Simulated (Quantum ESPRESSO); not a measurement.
# LaW (Pm-3m): from the cell to the phonon bands, part 2 of 3

How does LaW (Pm-3m) vibrate, and is this structure a minimum?

Quantum ESPRESSO 7.5; DFT LDA, scalar-relativistic, plane waves, JTH PAW pseudopotentials.

So far. Step 4 (Relaxing the cell and atoms): Little changed from the start: no atom moved by 0.005 Å and no cell edge by 0.1 %. Step 5 (Self-consistent run for the response): The cell stands at -0.087 GPa, close enough for phonons. The relaxed cell has a = 3.529 Å (conventional setting).

The structure was built from a prototype and need not be the compound's stable phase.

## 6. Linear response on the mesh

Linear response treats each wavevector in the unit cell, with no supercell; the 2×2×2 mesh fixes the range of the force constants to be had.

Input file ph.in:

```
phonons
 &inputph
    prefix='x',
    outdir='./tmp',
    fildyn='x.dyn',
    tr2_ph=1.0d-18,
    alpha_mix(1)=0.4,
    nmix_ph=8,
    ldisp=.true.,
    nq1=2,
    nq2=2,
    nq3=2,
 /
```

On the command line:

```
> OMP_NUM_THREADS=1 mpirun -n 4 ph.x -nk 4 -in ph.in > ph.out
```

The log of the run:

```text
[banners, grids, parts of the stress and lines that vanish by symmetry left out]
[banner, memory and clock lines left out]
Program PHONON v.7.5

     ./tmp/x.save/

     file La.upf: wavefunction(s)  5S 6S 5P 0P 5D 0D 4F 0F renormalized
     file W.upf: wavefunction(s)  5S 6S 5P 6P 5D 0D renormalized

     IMPORTANT: XC functional enforced from input :
     Exchange-correlation= PW
                           (   1   4   0   0   0   0   0)
     Any further DFT definition will be discarded
     Please, verify this is what you really want

     G-vector sticks info

     Check: negative core charge=   -0.000021
     Reading collected, re-writing distributed wavefunctions in ./tmp/

     Dynamical matrices for ( 2, 2, 2)  uniform grid of q-points
     (   4 q-points):
       N         xq(1)         xq(2)         xq(3)
       1   0.000000000   0.000000000   0.000000000
       2   0.000000000   0.000000000  -0.500000000
       3   0.000000000  -0.500000000  -0.500000000
       4  -0.500000000  -0.500000000  -0.500000000

     Number and degeneracy of irreps per q-point
       N         xq(1)         xq(2)         xq(3)   N irreps
       1   0.000000000   0.000000000   0.000000000       2
        3   3
       2   0.000000000   0.000000000  -0.500000000       4
        1   2   1   2
       3   0.000000000  -0.500000000  -0.500000000       4
        1   1   2   2
       4  -0.500000000  -0.500000000  -0.500000000       2
        3   3

     Calculation of q =    0.0000000   0.0000000   0.0000000

     phonons

     bravais-lattice index     =            0
     lattice parameter (alat)  =       6.6686  a.u.
     unit-cell volume          =     296.5504 (a.u.)^3
     number of atoms/cell      =            2
     number of atomic types    =            2
     kinetic-energy cut-off    =      40.0000  Ry
     charge density cut-off    =     200.0000  Ry
     convergence threshold     =      1.0E-18
     beta                      =       0.4000
     number of iterations used =            8
     Exchange-correlation= PW
                           (   1   4   0   0   0   0   0)

     celldm(1)=    6.66857  celldm(2)=    0.00000  celldm(3)=    0.00000
     celldm(4)=    0.00000  celldm(5)=    0.00000  celldm(6)=    0.00000

     crystal axes: (cart. coord. in units of alat)
               a(1) = (  1.0000  0.0000  0.0000 )
               a(2) = (  0.0000  1.0000  0.0000 )
               a(3) = (  0.0000  0.0000  1.0000 )

     reciprocal axes: (cart. coord. in units 2 pi/alat)
               b(1) = (  1.0000  0.0000  0.0000 )
               b(2) = (  0.0000  1.0000  0.0000 )
               b(3) = (  0.0000  0.0000  1.0000 )

     Atoms inside the unit cell:

     Cartesian axes

     site n.  atom      mass           positions (alat units)
        1  La    138.9055   tau(    1) = (    0.00000    0.00000    0.00000  )
        2  W     183.8400   tau(    2) = (    0.50000    0.50000    0.50000  )

     Computing dynamical matrix for
                    q = (   0.0000000   0.0000000   0.0000000 )

     49 Sym.Ops. (with q -> -q+G )

     G cutoff =  225.2869  (  14147 G-vectors)     FFT grid: ( 32, 32, 32)
     G cutoff =  180.2295  (  10131 G-vectors)  smooth grid: ( 27, 27, 27)

     number of k points=    35  Gaussian smearing, width (Ry)=  0.0200

     PseudoPot. # 1 for La read from file:
     ./pseudo/La.upf
     Pseudo is Projector augmented-wave + core cor, Zval = 11.0
     Shape of augmentation charge: SINC**2
     Using radial grid of 1101 points,  8 beta functions with:
                l(1) =   0
                l(2) =   0
                l(3) =   1
                l(4) =   1
                l(5) =   2
                l(6) =   2
                l(7) =   3
                l(8) =   3
     Q(r) pseudized with 0 coefficients

     PseudoPot. # 2 for W  read from file:
     ./pseudo/W.upf
     Pseudo is Projector augmented-wave + core cor, Zval = 14.0
     Shape of augmentation charge: BESSEL
     Using radial grid of 1121 points,  6 beta functions with:
                l(1) =   0
                l(2) =   0
                l(3) =   1
                l(4) =   1
                l(5) =   2
                l(6) =   2
     Q(r) pseudized with 0 coefficients

     Mode symmetry, O_h (m-3m)  point group:

     Atomic displacements:
     There are    2 irreducible representations

     Representation     1      3 modes -  To be done

     Representation     2      3 modes -  To be done

     Alpha used in Ewald sum =   1.9000

     Representation #   1 modes #   1   2   3

     Self-consistent Calculation
      iter #   1   av.it.:  10.6
      thresh= 1.000E-02 alpha_mix =  0.400 |ddv_scf|^2 =  6.724E-06
      iter #   2   av.it.:  16.4
      thresh= 2.593E-04 alpha_mix =  0.400 |ddv_scf|^2 =  1.473E-07
      iter #   3   av.it.:  16.7
      thresh= 3.838E-05 alpha_mix =  0.400 |ddv_scf|^2 =  1.544E-08
      iter #   4   av.it.:  17.4
      thresh= 1.243E-05 alpha_mix =  0.400 |ddv_scf|^2 =  2.127E-10
      iter #   5   av.it.:  18.5
      thresh= 1.458E-06 alpha_mix =  0.400 |ddv_scf|^2 =  6.325E-12
      iter #   6   av.it.:  18.1
      thresh= 2.515E-07 alpha_mix =  0.400 |ddv_scf|^2 =  3.276E-13
      iter #   7   av.it.:  18.4
      thresh= 5.723E-08 alpha_mix =  0.400 |ddv_scf|^2 =  2.689E-14
      iter #   8   av.it.:  18.6
      thresh= 1.640E-08 alpha_mix =  0.400 |ddv_scf|^2 =  3.176E-17
      iter #   9   av.it.:  17.6
      thresh= 5.636E-10 alpha_mix =  0.400 |ddv_scf|^2 =  7.114E-18
      iter #  10   av.it.:  18.1
      thresh= 2.667E-10 alpha_mix =  0.400 |ddv_scf|^2 =  2.295E-20

     End of self-consistent calculation

     Convergence has been achieved

     Representation #   2 modes #   4   5   6

     Self-consistent Calculation
      iter #   1   av.it.:   8.9
      thresh= 1.000E-02 alpha_mix =  0.400 |ddv_scf|^2 =  1.594E-06
      iter #   2   av.it.:  16.3
      thresh= 1.262E-04 alpha_mix =  0.400 |ddv_scf|^2 =  1.458E-08
      iter #   3   av.it.:  16.7
      thresh= 1.207E-05 alpha_mix =  0.400 |ddv_scf|^2 =  2.869E-09
      iter #   4   av.it.:  17.3
      thresh= 5.356E-06 alpha_mix =  0.400 |ddv_scf|^2 =  1.061E-10
[...]
End of self-consistent calculation

     Convergence has been achieved

     Number of q in the star =    1
     List of q in the star:
          1   0.000000000   0.000000000   0.000000000

     Diagonalizing the dynamical matrix

     q = (    0.000000000   0.000000000   0.000000000 )

 **************************************************************************
     freq (    1) =      -0.023061 [THz] =      -0.769220 [cm-1]
     freq (    2) =      -0.023061 [THz] =      -0.769220 [cm-1]
     freq (    3) =      -0.023061 [THz] =      -0.769220 [cm-1]
     freq (    4) =       3.358621 [THz] =     112.031531 [cm-1]
     freq (    5) =       3.358621 [THz] =     112.031531 [cm-1]
     freq (    6) =       3.358621 [THz] =     112.031531 [cm-1]
 **************************************************************************

     Mode symmetry, O_h (m-3m)  point group:

     freq (   1-   3) =         -0.8  [cm-1]   --> T_1u G_15  G_4- I
     freq (   4-   6) =        112.0  [cm-1]   --> T_1u G_15  G_4- I

     Calculation of q =    0.0000000   0.0000000  -0.5000000
     [... set-up and bands at k+q left out ...]

     Mode symmetry, D_4h(4/mmm) point group:

     Atomic displacements:
     There are    4 irreducible representations

     Representation     1      1 modes -  To be done

     Representation     2      2 modes -  To be done

     Representation     3      1 modes -  To be done

     Representation     4      2 modes -  To be done

     Message from routine init_vloc:
     Interpolation table for Vloc re-allocated

     Alpha used in Ewald sum =   1.9000

     Representation #   1 mode #   1

     Self-consistent Calculation

[...]
End of self-consistent calculation

     Convergence has been achieved

     Representation #   2 modes #   2   3

     Self-consistent Calculation

[...]
End of self-consistent calculation

     Convergence has been achieved

     Representation #   3 mode #   4

     Self-consistent Calculation

[...]
End of self-consistent calculation

     Convergence has been achieved

     Representation #   4 modes #   5   6

     Self-consistent Calculation

[...]
End of self-consistent calculation

     Convergence has been achieved

     Number of q in the star =    3
     List of q in the star:
          1   0.000000000   0.000000000  -0.500000000
          2   0.000000000  -0.500000000   0.000000000
          3  -0.500000000   0.000000000   0.000000000

     Diagonalizing the dynamical matrix

     q = (    0.000000000   0.000000000  -0.500000000 )

 **************************************************************************
     freq (    1) =      -1.448456 [THz] =     -48.315281 [cm-1]
     freq (    2) =      -1.416195 [THz] =     -47.239164 [cm-1]
     freq (    3) =      -1.416195 [THz] =     -47.239164 [cm-1]
     freq (    4) =       2.420766 [THz] =      80.748072 [cm-1]
     freq (    5) =       2.420766 [THz] =      80.748072 [cm-1]
     freq (    6) =       4.632751 [THz] =     154.531943 [cm-1]
 **************************************************************************

     Mode symmetry, D_4h(4/mmm) point group:

     freq (   1-   1) =        -48.3  [cm-1]   --> A_1g X_1  M_1
     freq (   2-   3) =        -47.2  [cm-1]   --> E_g  X_5  M_5
     freq (   4-   5) =         80.7  [cm-1]   --> E_u  X_5' M_5'
     freq (   6-   6) =        154.5  [cm-1]   --> A_2u X_4' M_4'

     Calculation of q =    0.0000000  -0.5000000  -0.5000000
     [... set-up and bands at k+q left out ...]

     Mode symmetry, D_4h(4/mmm) point group:

     Atomic displacements:
     There are    4 irreducible representations

     Representation     1      1 modes -  To be done

     Representation     2      1 modes -  To be done

     Representation     3      2 modes -  To be done

     Representation     4      2 modes -  To be done

     Alpha used in Ewald sum =   1.9000

     Representation #   1 mode #   1

     Self-consistent Calculation

[...]
End of self-consistent calculation

     Convergence has been achieved

     Representation #   2 mode #   2

     Self-consistent Calculation

[...]
End of self-consistent calculation

     Convergence has been achieved

     Representation #   3 modes #   3   4

     Self-consistent Calculation

[...]
End of self-consistent calculation

     Convergence has been achieved

     Representation #   4 modes #   5   6

     Self-consistent Calculation

[...]
End of self-consistent calculation

     Convergence has been achieved

     Number of q in the star =    3
     List of q in the star:
          1   0.000000000  -0.500000000  -0.500000000
          2  -0.500000000  -0.500000000   0.000000000
          3  -0.500000000   0.000000000  -0.500000000

     Diagonalizing the dynamical matrix

     q = (    0.000000000  -0.500000000  -0.500000000 )

 **************************************************************************
     freq (    1) =      -2.660353 [THz] =     -88.739827 [cm-1]
     freq (    2) =      -2.660353 [THz] =     -88.739827 [cm-1]
     freq (    3) =       0.873381 [THz] =      29.132851 [cm-1]
     freq (    4) =       1.682499 [THz] =      56.122120 [cm-1]
     freq (    5) =       4.111216 [THz] =     137.135392 [cm-1]
     freq (    6) =       4.111216 [THz] =     137.135392 [cm-1]
 **************************************************************************

     Mode symmetry, D_4h(4/mmm) point group:

     freq (   1-   2) =        -88.7  [cm-1]   --> E_u  X_5' M_5'
     freq (   3-   3) =         29.1  [cm-1]   --> A_2u X_4' M_4'
     freq (   4-   4) =         56.1  [cm-1]   --> B_1u X_2' M_2'
     freq (   5-   6) =        137.1  [cm-1]   --> E_u  X_5' M_5'

     Calculation of q =   -0.5000000  -0.5000000  -0.5000000
     [... set-up and bands at k+q left out ...]

     Mode symmetry, O_h (m-3m)  point group:

     Atomic displacements:
     There are    2 irreducible representations

     Representation     1      3 modes -  To be done

     Representation     2      3 modes -  To be done

     Alpha used in Ewald sum =   1.9000

     Representation #   1 modes #   1   2   3

     Self-consistent Calculation

[...]
End of self-consistent calculation

     Convergence has been achieved

     Representation #   2 modes #   4   5   6

     Self-consistent Calculation

[...]
iter #   4   av.it.:  17.4
      thresh= 5.562E-06 alpha_mix =  0.400 |ddv_scf|^2 =  9.316E-11

      iter #   5   av.it.:  17.3
      thresh= 9.652E-07 alpha_mix =  0.400 |ddv_scf|^2 =  3.433E-12

      iter #   6   av.it.:  17.2
      thresh= 1.853E-07 alpha_mix =  0.400 |ddv_scf|^2 =  7.608E-13

      iter #   7   av.it.:  17.4
      thresh= 8.722E-08 alpha_mix =  0.400 |ddv_scf|^2 =  1.006E-14

      iter #   8   av.it.:  17.7
      thresh= 1.003E-08 alpha_mix =  0.400 |ddv_scf|^2 =  4.416E-17

      iter #   9   av.it.:  17.3
      thresh= 6.645E-10 alpha_mix =  0.400 |ddv_scf|^2 =  9.598E-18

      iter #  10   av.it.:  17.5
      thresh= 3.098E-10 alpha_mix =  0.400 |ddv_scf|^2 =  6.460E-20

     End of self-consistent calculation

     Convergence has been achieved

     Number of q in the star =    1
     List of q in the star:
          1  -0.500000000  -0.500000000  -0.500000000

     Diagonalizing the dynamical matrix

     q = (   -0.500000000  -0.500000000  -0.500000000 )

 **************************************************************************
     freq (    1) =      -1.130371 [THz] =     -37.705118 [cm-1]
     freq (    2) =      -1.130371 [THz] =     -37.705118 [cm-1]
     freq (    3) =      -1.130371 [THz] =     -37.705118 [cm-1]
     freq (    4) =       3.794359 [THz] =     126.566207 [cm-1]
     freq (    5) =       3.794359 [THz] =     126.566207 [cm-1]
     freq (    6) =       3.794359 [THz] =     126.566207 [cm-1]
 **************************************************************************

     Mode symmetry, O_h (m-3m)  point group:

     freq (   1-   3) =        -37.7  [cm-1]   --> T_2g G_25' G_5+
     freq (   4-   6) =        126.6  [cm-1]   --> T_1u G_15  G_4-


[key lines of the parts left out:]
the Fermi energy is    16.6963 ev
```

It took 12 min on 4 MPI ranks of Arm Neoverse V1, shared host; 47 min of CPU time.

This step gave:

```
largest acoustic frequency at the zone centre before the sum rule  : -0.77 cm⁻¹
highest optical zone-centre mode (no LO-TO term)                   : 112.0 cm⁻¹
lowest optical zone-centre mode                                    : 112.0 cm⁻¹
lowest mode on the q mesh (acoustic ones at the zone centre apart) : -88.74 cm⁻¹
```

Frequencies (cm⁻¹) at each irreducible wavevector; negative means imaginary. Frequencies by wavevector:

| q (fractions) | star | mode 1 | mode 2 | mode 3 | mode 4 | mode 5 | mode 6 |
| --- | --- | --- | --- | --- | --- | --- | --- |
| 0 0 0 | 1 | -0.77 | -0.77 | -0.77 | 112 | 112 | 112 |
| 0 0 -0.5 | 3 | -48.32 | -47.24 | -47.24 | 80.75 | 80.75 | 154.5 |
| 0 -0.5 -0.5 | 3 | -88.74 | -88.74 | 29.13 | 56.12 | 137.1 | 137.1 |
| -0.5 -0.5 -0.5 | 1 | -37.71 | -37.71 | -37.71 | 126.6 | 126.6 | 126.6 |

The acoustic modes at Γ come out as far as 0.8 cm⁻¹ from zero, where they should vanish, a small numerical error.

## 7. Force constants in real space

The dynamical matrices of the mesh are Fourier-transformed to force constants in real space.

Input file q2r.in:

```
 &input
    fildyn='x.dyn',
    zasr='simple',
    flfrc='x.fc',
 /
```

On the command line:

```
> q2r.x < q2r.in > q2r.out
```

The log of the run:

```text
[banners, grids, parts of the stress and lines that vanish by symmetry left out]
[banner, memory and clock lines left out]
Program Q2R v.7.5

  reading grid info from file x.dyn0

  reading force constants from file x.dyn1
  Dielectric Tensor not found
  nqs=            1
 q=   0.00000000  0.00000000  0.00000000
  reading force constants from file x.dyn2
  nqs=            3
 q=   0.00000000  0.00000000 -0.50000000
[...]
reading force constants from file x.dyn3
  nqs=            3
[...]
q=  -0.50000000  0.00000000 -0.50000000
  reading force constants from file x.dyn4
  nqs=            1
 q=  -0.50000000 -0.50000000 -0.50000000

      q-space grid ok, #points =    8

      fft-check success (sum of imaginary terms < 10^-12)
```

Elapsed: 0.46 s, on 1 thread.

## 8. Dispersion

From the force constants any wavevector is cheap; points of the mesh come back as solved, but for the sum rule and, in polar crystals, the LO-TO term at Γ; the rest is interpolation.

Input file matdyn.in:

```
 &input
    asr='simple',
    flfrc='x.fc',
    flfrq='x.freq',
    flvec='x.modes',
    q_in_band_form=.true.,
    q_in_cryst_coord=.true.,
 /
8
  0.0000000   0.0000000   0.0000000  12  ! GAMMA
  0.0000000   0.5000000   0.0000000  12  ! X
  0.5000000   0.5000000   0.0000000  12  ! M
  0.0000000   0.0000000   0.0000000  12  ! GAMMA
  0.5000000   0.5000000   0.5000000  12  ! R
  0.0000000   0.5000000   0.0000000   1  ! X
  0.5000000   0.5000000   0.5000000  12  ! R
  0.5000000   0.5000000   0.0000000   1  ! M
```

On the command line:

```
> matdyn.x -in matdyn.in > matdyn.out
```

The log of the run:

```text
[banner, memory and clock lines left out]
Program MATDYN v.7.5

 mass for atomic type   1 not given; uses mass from file x.fc
 mass for atomic type   2 not given; uses mass from file x.fc
     Message from routine matdyn:
     Z* not found in file x.fc, TO-LO splitting at q=0 will be absent!
     Message from routine matdyn:
     Z* not found in file x.fc, TO-LO splitting at q=0 will be absent!

Note: The following floating-point exceptions are signalling: IEEE_UNDERFLOW_FLAG
```

Elapsed: 0.46 s, on 1 thread.

Read from the output:

| Item | Value |
| --- | --- |
| lowest frequency on the path | -88.74 cm⁻¹ |

Matdyn.x, sum rule simple. Phonon branches along the path, in cm⁻¹:

| point | branch 1 | branch 2 | branch 3 | branch 4 | branch 5 | branch 6 |
| --- | --- | --- | --- | --- | --- | --- |
| Γ | 0 | 0 | 0 | 112 | 112 | 112 |
| halfway | -30 | -30 | 16 | 97 | 97 | 130 |
| X | -48 | -47 | -47 | 81 | 81 | 154 |
| halfway | -74 | -71 | 21 | 61 | 114 | 146 |
| M | -89 | -89 | 29 | 56 | 137 | 137 |
| halfway | -61 | -36 | -25 | 83 | 117 | 127 |
| Γ | 0 | 0 | 0 | 112 | 112 | 112 |
| halfway | -54 | -54 | -44 | 111 | 115 | 115 |
| R | -38 | -38 | -38 | 127 | 127 | 127 |
| halfway | -74 | -52 | -40 | 100 | 108 | 140 |
| X | -48 | -47 | -47 | 81 | 81 | 154 |
| jump to R | -38 | -38 | -38 | 127 | 127 | 127 |
| halfway | -69 | -69 | 29 | 92 | 132 | 132 |
| M | -89 | -89 | 29 | 56 | 137 | 137 |

The phonon branches as a text plot (rows in cm⁻¹):

```
    149 |     ******                                  ****
    139 |    *      *******                        ***        ***
    129 |   *        *    ***               *******       ****
    119 |  *        *       ****        ******  ***        *
    109 |***       *         ************         ***
     99 |   *                 **     **             ***     *
     89 |    **  **          *                        **     *
     78 |      ****         *                          ***
     68 |          *       *                                  *
     58 |           *  ** *                                    **
     48 |            **  *                                    **
     38 |           ***  **          *                          *
     28 |  *           **     ***   * *                      *
     18 | * *              *     * *                        *
      8 |*                   *
     -3 |*                       **
    -13 | *  *     *        *   *  *
    -23 |  *                 ***    *  *                   *
    -33 |   **    *                  *         ***        *
    -43 |     ****            *       * *   *** ***********
    -53 |       ***         **         *****    ********** *
    -63 |         **       *                      *         *
    -74 |          **     ***                      ****      *
    -84 |            ******                                   ***
         Γ      X      M          Γ            R        X|R     M
```

Lowest modes at the softest wavevector of the mesh; phase exp(i q.(R + tau)). Modes at q = (0.000, 0.500, 0.500), with each element's share of the kinetic energy (negative means imaginary):

| mode | frequency (cm⁻¹) | La % | W % |
| --- | --- | --- | --- |
| 1 | -88.7 | 7 | 93 |
| 2 | -88.7 | 7 | 93 |
| 3 | 29.1 | 100 | 0 |
| 4 | 56.1 | 0 | 100 |
| 5 | 137.1 | 93 | 7 |
| 6 | 137.1 | 93 | 7 |

Displacements in mode 2 (-88.7 cm⁻¹), the largest set to 1, in the home cell:
```
La1  0.00 -0.32  0.00
W2   0.00  0.00 -1.00
```

Displacements in mode 5 (137.1 cm⁻¹), the largest set to 1, in the home cell:
```
La1  0.00  0.00  1.00
W2   0.00 -0.24  0.00
```

Force constants by pair (phonopy on the run's constants); pairs near half the supercell's span include their periodic images. Pair force constants, by row:

| atom | neighbour | distance (Å) | third of the trace (eV/Å²) | along the pair's line (eV/Å²) |
| --- | --- | --- | --- | --- |
| La1 | itself | 0 | 6.051 | – |
| La1 | W | 3.056 | -0.4565 | -1.462 |
| La1 | La | 3.529 | -0.5187 | -3.365 |
| La1 | La | 4.991 | -0.0447 | -0.0996 |
| La1 | La | 6.112 | -0.7092 | -0.7092 |
| W2 | itself | 0 | -0.9836 | – |
| W2 | La | 3.056 | -0.4565 | -1.462 |
| W2 | W | 3.529 | 0.6336 | 1.675 |
| W2 | W | 4.991 | 0.7763 | 0.2674 |
| W2 | W | 6.112 | 0.4056 | 0.4056 |

Mode patterns, pair constants, displacements and means over the zone were worked out by phonopy from the force constants of q2r.x.

The path dips to 89i cm⁻¹.

(Part 2 of 3 ends here.)

[Host names and launcher messages were left out of these logs when they were recorded.]

[Logs are printed without paths, hosts, clocks, repeated set-up lines and the standing remarks that a program may print on its own settings, such as how far it seeks lower states.]

[Hosts, paths, dates, database ids (printed as entryN), source tags and the programs' standing remarks are cut or masked in the printed files.]
